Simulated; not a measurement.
**Formation energy and levels of the substitutional impurity Ta_La in La2PbS4 (I-42d)**

Aim: at which Fermi levels does Ta_La in La2PbS4 (I-42d) change its charge? The model is a cell of 56 host atoms with 1 La taken out and 1 Ta put in.

Program: an electronic-structure code. Level of theory: place-levels on PBEsol runs: charge-transition levels and formation energies with image-charge correction and potential alignment at the atomic sites. Results are calculated unless marked as measured.

## 1. Set-up

The cell holds 56 atoms: 15 La, 1 Ta, 8 Pb and 32 S. Cell: a = 12.256 Å, b = 12.256 Å, c = 12.285 Å, α = 59.9°, β = 59.9°, γ = 60.2°. It derives from La2PbS4 (space group I-42d). Nearest the centre at fractional (0.245, 0.630, 0.620): Ta9 at 0.00 Å, S54 at 2.89 Å, S33 at 2.89 Å, S42 at 2.92 Å, S37 at 2.92 Å, S29 at 3.03 Å, S28 at 3.03 Å, S50 at 3.11 Å.

Known beforehand: the electronic dielectric constant, (9.97, 9.97, 9.65), and the static one, (38.65, 38.65, 35.03), from a response run on this crystal (DFPT, PBEsol) at that run's own cell.

The cell's shortest repeat is 12.3 Å.

## 2. What was run first

Levels follow from differences of total energies between charge states, each relaxed by itself.

Each atom starts 0.05 Å or so off its site in a random direction: a symmetric start keeps its symmetry, and would miss off-centre moves and Jahn–Teller distortions. Forces are taken at one point at (¼, ¼, ¼). The cell holds 1 electron fewer than the neutral one, with a uniform background that keeps it neutral on the whole. The electron count is odd, so at least one spin is unpaired; this run locks the moment at 1 μB.

The sampling was tested on the host first: at the k-points planned (1x1x1 shifted 0.25 0.25 0.25) its energy lies -0.003 eV an atom from the dense-mesh value, under the bound of 0.02 eV set for this test; that bounds the host's error, not the defect's.

One of the inputs; charge, spin and start change from state to state.

qp1_M1.relax/input.yaml reads:

```yaml
crystal:
  lattice:
    - [0.0, 8.68700355, 8.64614056]
    - [8.68700355, 0.0, 8.64614056]
    - [8.68700355, 8.68700355, 0.0]
  atoms:
    - { symbol: La, position: [0.1200609, 0.0049391, 0.1299391] }
    - { symbol: La, position: [0.3700609, 0.2549391, 0.3799391] }
    - { symbol: La, position: [0.6200609, 0.5049391, 0.6299391] }
    - { symbol: La, position: [0.8700609, 0.7549391, 0.8799391] }
[... 1 atom line left out ...]
    - { symbol: La, position: [0.2549391, 0.3700609, 0.9950609] }
    - { symbol: La, position: [0.5049391, 0.6200609, 0.2450609] }
[... 1 atom line left out ...]
    - { symbol: La, position: [0.2450609, 0.6299391, 0.6200609] }
[... 3 atom lines left out ...]
    - { symbol: La, position: [0.1299391, 0.7450609, 0.0049391] }
    - { symbol: La, position: [0.3799391, 0.9950609, 0.2549391] }
[... 1 atom line left out ...]
    - { symbol: La, position: [0.8799391, 0.4950609, 0.7549391] }
    - { symbol: Pb, position: [0.125, 0.625, 0.375] }
    - { symbol: Pb, position: [0.375, 0.875, 0.625] }
[... 2 atom lines left out ...]
    - { symbol: Pb, position: [0.0, 0.0, 0.5] }
    - { symbol: Pb, position: [0.25, 0.25, 0.75] }
[... 5 atom lines left out ...]
    - { symbol: S, position: [0.97082915, 0.72337449, 0.60559432] }
    - { symbol: S, position: [0.23059432, 0.82520204, 0.34582915] }
[... 3 atom lines left out ...]
    - { symbol: S, position: [0.07520204, 0.48059432, 0.84837449] }
[... 3 atom lines left out ...]
    - { symbol: S, position: [0.09837449, 0.84582915, 0.73059432] }
[... 4 atom lines left out ...]
    - { symbol: S, position: [0.35559432, 0.45020204, 0.47337449] }
[... 3 atom lines left out ...]
    - { symbol: S, position: [0.34582915, 0.59837449, 0.82520204] }
[... 3 atom lines left out ...]
    - { symbol: S, position: [0.45020204, 0.35559432, 0.72082915] }
[... 3 atom lines left out ...]
    - { symbol: S, position: [0.47337449, 0.72082915, 0.45020204] }
[... 1 atom line left out ...]
    - { symbol: S, position: [0.97337449, 0.22082915, 0.95020204] }
  supercell: [1, 1, 1]
  defects: [{ substitution: { at: 8, symbol: Ta } }]
total_charge: 1
basis:
  ecutwfc: 420
  xc_grid: 2
hamiltonian:
  xc: pbesol
kpoints:
  mp_grid: { grid: [1, 1, 1], shift: [0.25, 0.25, 0.25] }
magnetization:
  spin_polarized: true
  initial_magnetization: 1
  spin_locking: { lock_magnetization: hard }
scf:
  occupations: { method: fixed }
  max_iter: 60
output:
  forces: true
  charged_corrections:
    epsilon: [9.97, 9.97, 9.65]
    static_epsilon: [38.65, 38.65, 35.03]
relax:
  f_tol: 0.02
  max_steps: 80
  random_displacement: { amplitude: 0.05, seed: 353 }
checkpoint:
  write: "../qp1_M1.relax.run"
  compress: false
  write_wavefunctions: true
  write_every: 100000
```

Command:

```sh
$ dft run input.yaml --threads 4 --pin off --max-ram 14131MiB --backend cpu --events-out ev --progress --plain --runs-dir out
```

The relaxed structure is kept and the sampling changed to a 2×2×2 shifted mesh.

The run of this state that the levels use, under PBEsol:

qp1_M1.point/input.yaml reads:

```yaml
crystal:
  checkpoint: "../qp1_M1.relax.run"
  host: checkpoint
total_charge: 1
basis:
  ecutwfc: 420
  xc_grid: 2
hamiltonian:
  xc: pbesol
kpoints:
  mp_grid: { grid: [2, 2, 2], shift: [0.5, 0.5, 0.5] }
magnetization:
  spin_polarized: true
  initial_magnetization: 1
  spin_locking: { lock_magnetization: hard }
scf:
  occupations: { method: fermi_dirac, width: 0.01 }
  max_iter: 60
output:
  forces: true
  eigenvalues: true
  charged_corrections:
    epsilon: [9.97, 9.97, 9.65]
    static_epsilon: [38.65, 38.65, 35.03]
    defect_position: [0.245061, 0.629939, 0.620061]
  eigenstates: { localisation: true }
  populations: true
  efg: {}
  band_densities: [{ bands: [v1, v1] }, { bands: [c1, c1] }]
  write_density: true
  write_potential: true
  volumetric_format: npy
  elf: true
checkpoint:
  read: "../qp1_M1.relax.run"
  write: "../qp1_M1.point.run"
  compress: false
  write_wavefunctions: false
  write_every: 100000
```

Relaxations under PBEsol at one point at (¼, ¼, ¼); times on 4 threads of Arm Neoverse V1, shared host:

```tsv
charge	moment (μB)	occupations	outcome	steps	largest displacement against the far atoms (Å)	time
0	0	fixed	converged	12	0.67	4.3 min
+1	1	fixed	converged	23	0.65	18 min
+2	0	fixed	converged	13	0.62	4.1 min
0	2	fixed	converged	9	0.60	6.6 min
```

Single points under PBEsol at a 2×2×2 shifted mesh; times on 4 threads of Arm Neoverse V1, shared host:

```tsv
charge	moment (μB)	occupations	outcome	time
0	0	fermi-dirac	converged	2.7 min
+1	1	fermi-dirac	converged	6.5 min
+2	0	fermi-dirac	converged	2.7 min
0	2	fermi-dirac	converged	6.4 min
```

Distances (Å) from Ta9 to the nearest atoms after relaxation with PBEsol:

```tsv
charge	moment (μB)	1.	2.	3.	4.	5.	6.
0	0	S 2.49	S 2.50	S 2.50	S 2.51	S 2.54	S 2.55
0	2	S 2.52	S 2.52	S 2.56	S 2.57	S 2.58	S 2.59
+1	1	S 2.48	S 2.49	S 2.49	S 2.52	S 2.53	S 2.53
+2	0	S 2.44	S 2.45	S 2.48	S 2.49	S 2.50	S 2.51
```

## 3. place-levels, PBEsol

A charged cell interacts with its images and the background, and its potential has another zero than the host's. place-levels removes the first by a point-charge model, screened by the static dielectric constant since the ions have relaxed around the charge, and the second by comparing potentials at atoms far from the defect.

The host is a run of the defect-free crystal in the same cutoffs, grids and k-points, so that basis and sampling errors cancel in part in the differences. Its band edges come from a run of the primitive cell that searches the zone for them. Chemical potentials are energies per atom of La (dhcp) and Ta (bcc), run with the same functional and cutoff.

levels.point.yaml reads:

```yaml
host:
  run: host.point.run
  levels_from: { run: edges.point.run }
states: [q0.point.run, qp1_M1.point.run, qp2.point.run, q0_M2.point.run]
geometry_from:
  q0.point.run: q0.relax.run
  qp1_M1.point.run: qp1_M1.relax.run
  qp2.point.run: qp2.relax.run
  q0_M2.point.run: q0_M2.relax.run
  host.point.run: host.relax.run
chemical_potentials:
  La:
    energy: -6161.276904
    dataset: "<sha256 of the dataset>"
  Ta:
    energy: -9806.494772
    dataset: "<sha256 of the dataset>"
epsilon: [9.97, 9.97, 9.65]
static_epsilon: [38.65, 38.65, 35.03]
vertical:
  - { from: qp1_M1.point.run, to: qp1_M1.point_neutral.run }
  - { from: qp2.point.run, to: qp2.point_neutral.run }
```

Command:

```sh
$ dft place-levels levels.point.yaml -- --threads 4 --pin off --max-ram 14131MiB
```

Numbers of over 12 decimals in the logs are rounded to 6 here.

Log:

```text
[... repeated set-up lines and file paths are left out, and long positions are rounded to six places ...]
(+2/+1) 1.668 eV above the valence edge, 0.427 eV under the conduction edge
(+1/0) 1.855 eV above the valence edge, 0.241 eV under the conduction edge
formation energy of charge +2: +1.730 eV with the Fermi level at the valence edge
formation energy of charge +1: +3.398 eV with the Fermi level at the valence edge
formation energy of charge 0: +5.253 eV with the Fermi level at the valence edge
vertical +1 to 0: no energy, since no alignment is typed
  the change from vertical[0].from (qp1_M1.point.run) to vertical[0].to (qp1_M1.point_neutral.run): by its spins about the atoms it stands at 0.216 0.675 0.593, with an rms radius of about 2.6 Å (1.5 1.5 1.5 Å across the planes of the cell's vectors); [...]
vertical +2 to 0: no energy, since no alignment is typed
  the change from vertical[1].from (qp2.point.run) to vertical[1].to (qp2.point_neutral.run): by its potential at epsilon [9.97, 9.97, 9.65] it stands at 0.244 0.698 0.618, with an rms radius of about 3.9 Å (2.2 2.4 2.2 Å across the planes of the cell's [...]
  edges by pbesol of host.levels_from (edges.point.run), its mesh sampled to repeats of 37.56 Å (the valence edge +0.047 eV and the conduction edge -0.079 eV from those of the host's own run), gap 2.096 eV; the host is sampled to repeats of 24.51 Å
  the defect's cells are sampled to repeats of 24.51 Å, like sampling
  charge +2: -224696.7158 eV with its correction of -0.544 eV, at epsilon [38.65, 38.65, 35.03], aligned at sites: -0.3738 eV, mean over 11 atomic sites at or beyond 6.13 Å from the host's site at [0.2447, 0.6305, 0.6202] by the defect at [0.2451, 0.6299, [...]
  charge +1: -224685.8032 eV with its correction of -0.303 eV, at epsilon [38.65, 38.65, 35.03], aligned at sites: -0.3536 eV, mean over 11 atomic sites at or beyond 6.13 Å from the host's site at [0.2447, 0.6305, 0.6202] by the defect at [0.2451, 0.6299, [...]
  charge 0: +0.000 eV for its dipole among its images, +0.173 omitted
  charge 0: states[0] (q0.point.run) stands 0.145 eV higher, with a moment of 0.00 μB against 2.00
  of states[2] (qp2.point.run): it parts from the run at its places by a charge that spreads by about 2.4 Å along one vector (1.7 Å or more is wide), by its potential at epsilon [9.97, 9.97, 9.65], taken for that of held ions (one typed too small widens it), [...]
  of states[1] (qp1_M1.point.run): the far atoms show a dipole or second moment of the defect's charge, for which the correction takes or leaves out 0.317 eV: further moments aren't read, and the relaxed atoms' own pattern can pass for one, so compare a [...]
  of states[3] (q0_M2.point.run): the far atoms show a dipole or second moment of the defect's charge, for which the correction takes or leaves out 0.173 eV: further moments aren't read, and the relaxed atoms' own pattern can pass for one, so compare a larger [...]
  of states[0] (q0.point.run): the far atoms show a dipole or second moment of the defect's charge, for which the correction takes or leaves out 0.311 eV: further moments aren't read, and the relaxed atoms' own pattern can pass for one, so compare a larger [...]
  of vertical[0].from (qp1_M1.point.run): its displacements don't fall off away from the defect: farther atoms stand 0.033 Å off the host's places. [...]
  vertical[0].to (qp1_M1.point_neutral.run): levels filled in part (TS 0.003 eV): its energy is of no whole electron's
  of vertical[0].to (qp1_M1.point_neutral.run): its displacements don't fall off away from the defect: farther atoms stand 0.033 Å off the host's places. [...]
  of vertical[1].from (qp2.point.run): its displacements don't fall off away from the defect: farther atoms stand 0.03 Å off the host's places. [...]
  vertical[1].to (qp2.point_neutral.run): levels filled in part (TS 0.007 eV): its energy is of no whole electron's
  of vertical[1].to (qp2.point_neutral.run): its displacements don't fall off away from the defect: farther atoms stand 0.03 Å off the host's places. [...]
```

Run time: 0.4 s. Hardware: 4 threads of Arm Neoverse V1, shared host.

Levels between the charges placed, in eV above the valence top:

```tsv
	gap (eV)	(+2/+1)	(+1/0)
PBEsol	2.10	1.67	1.85
```

Corrections by state:

```tsv
charge	moment (μB)	image terms and alignment (eV)	band filling (eV)	ε used	over the lowest of its charge, as the program ranks them, band filling apart (eV)
+2	0.0	-0.544	-	principal values (35.03, 38.65, 38.65)	0.000
+1	1.0	-0.303	-	principal values (35.03, 38.65, 38.65)	0.000
0	2.0	0.000	-	-	0.000
0	0.0	0.000	-	-	0.145
```

The charged structures listed were also run neutral, and place-levels reads from each pair, by the potential or the spins, how wide the charge is by which they differ; that can be the carrier of either run.

```tsv
charge	rms radius (Å)	spread where it is widest against the cell (Å)	wide from (Å)	reading
+2	3.9	2.38	1.73	wide
+1	2.6	1.54	1.73	narrow
```

The neutral runs of these pairs need not share the spin of the lowest neutral state, and very wide values only mean spread over the cell.

From the program's caveats on the states, each cut to its opening words:

- charge +2: it parts from the run at its places by a charge that spreads by about 2.4 Å along one vector (1.7 Å or more is wide), by its potential at epsilon [9.97, 9.97, [...]
- charge +2: the far atoms show a dipole or second moment of the defect's charge, for which the correction takes or leaves out 0.479 eV: further moments aren't read, and [...]
- charge +2: its displacements don't fall off away from the defect: farther atoms stand 0.03 Å off the host's places
- charge +1 (1 μB): the far atoms show a dipole or second moment of the defect's charge, for which the correction takes or leaves out 0.317 eV: further moments aren't read, and [...]
- charge +1 (1 μB): its displacements don't fall off away from the defect: farther atoms stand 0.033 Å off the host's places
- charge 0 (2 μB): the far atoms show a dipole or second moment of the defect's charge, for which the correction takes or leaves out 0.173 eV: further moments aren't read, and [...]
- charge 0 (2 μB): its displacements don't fall off away from the defect: farther atoms stand 0.032 Å off the host's places
- charge 0: the far atoms show a dipole or second moment of the defect's charge, for which the correction takes or leaves out 0.311 eV: further moments aren't read, and [...]
- charge 0: its displacements don't fall off away from the defect: farther atoms stand 0.037 Å off the host's places

Chemical potentials of the elements' reference phases, run alike. Formation energy by charge state (elemental references; gap 2.10 eV):

```tsv
charge	at valence top (eV)	at conduction bottom (eV)	correction included (eV)
+2	1.73	5.92	-0.54
+1	3.40	5.49	-0.30
0	5.25	5.25	0.00
```

(Fermi level (eV), lowest formation energy (eV)): (0.00, 1.73), (0.19, 2.11), (0.38, 2.49), (0.57, 2.87), (0.76, 3.25), (0.95, 3.63), (1.14, 4.02), (1.33, 4.40), (1.52, 4.78), (1.71, 5.11), (1.91, 5.25), (2.10, 5.25)

## 4. The same at the relaxations' own k-points

The relaxations' own energies give the levels at their sampling, for comparison.

levels.relax_mesh.yaml reads:

```yaml
host:
  run: host.relax.run
  levels_from: { run: edges.relax.run }
states: [q0.relax.run, qp1_M1.relax.run, qp2.relax.run, q0_M2.relax.run]
chemical_potentials:
  La:
    energy: -6161.276904
    dataset: "<sha256 of the dataset>"
  Ta:
    energy: -9806.494772
    dataset: "<sha256 of the dataset>"
```

Command:

```sh
$ dft place-levels levels.relax_mesh.yaml -- --threads 4 --pin off --max-ram 14131MiB
```

Log:

```text
(+2/+1) 1.657 eV above the valence edge, 0.439 eV under the conduction edge
(+1/0) 1.890 eV above the valence edge, 0.206 eV under the conduction edge
formation energy of charge +2: +1.727 eV with the Fermi level at the valence edge
formation energy of charge +1: +3.384 eV with the Fermi level at the valence edge
formation energy of charge 0: +5.274 eV with the Fermi level at the valence edge
  edges by pbesol of host.levels_from (edges.relax.run), its mesh sampled to repeats of 37.56 Å (the valence edge +0.062 eV and the conduction edge -0.160 eV from those of the host's own run), gap 2.096 eV; the host is sampled to repeats of 12.26 Å
[... the lines on each state left out ...]
```

It took 0.16 s on 4 threads.

Levels between neighbouring charges, in eV above the valence top:

```tsv
	gap (eV)	(+2/+1)	(+1/0)
one point at (¼, ¼, ¼)	2.10	1.66	1.89
a 2×2×2 shifted mesh	2.10	1.67	1.85
```

Going from one point at (¼, ¼, ¼) to a 2×2×2 shifted mesh moves the levels that carry no band-filling term by up to 0.04 eV and formation energies against the elements by up to 0.02 eV.

## 5. What came out

```yaml
gap_of_the_host: 2.10 eV (PBEsol)
level_plus_2_plus_1: 1.67 eV above the valence top
level_plus_1_over_0: 1.85 eV above the valence top
lowest_of_the_charges_placed_just_above_the_valence_top_0p02_ev: +2
lowest_of_the_charges_placed_just_below_the_conduction_bottom_0p02_ev: 0
lowest_formation_energy_at_mid_gap_of_the_charges_run_elemental_references: 3.83 eV
```

**Reading.** Of the charges placed (0, +1 and +2), the lowest changes at 1.67 eV (+2/+1) and 1.85 eV (+1/0) above the valence top, in a gap of 2.10 eV. (+1/0) lies nearer to a band edge than the share of the finite-size correction in it (0.30 eV), and that correction holds for a localised charge alone. Charges above +2 and below 0 were not placed, so these runs say nothing of levels that involve them. States placed: +2 at 0 μB; +1 at 1 μB; 0 at 2 μB and 0 μB. Other spin states or structures, where not listed, weren't placed. Ta is taken at its element; compounds, which aren't counted here, bound the chemical potentials and would shift these formation energies. Going from one point at (¼, ¼, ¼) to a 2×2×2 shifted mesh moves the levels that carry no band-filling term by up to 0.04 eV and formation energies against the elements by up to 0.02 eV. Keep in mind: PBEsol makes the gap too small and tends to spread out bound carriers; spin–orbit coupling, which can matter with heavy atoms, is left out.

[Logs are printed without paths, hosts, clocks, repeated set-up lines and the standing remarks that a program may print on its own settings, such as how far it seeks lower states.]

[Hosts, paths, dates, database ids (printed as entryN), source tags and the programs' standing remarks are cut or masked in the printed files.]

[Where a table of states has a column of steps, it counts the stored structures, which are thinned; the runs took as many ionic steps or more.]

[A defect's name tells the site on which it was built; relaxed atoms can leave that site.]

[For some hosts the program warned that the k-mesh of the response run may be too coarse for force constants and the static dielectric constant; such warnings are not shown here.]
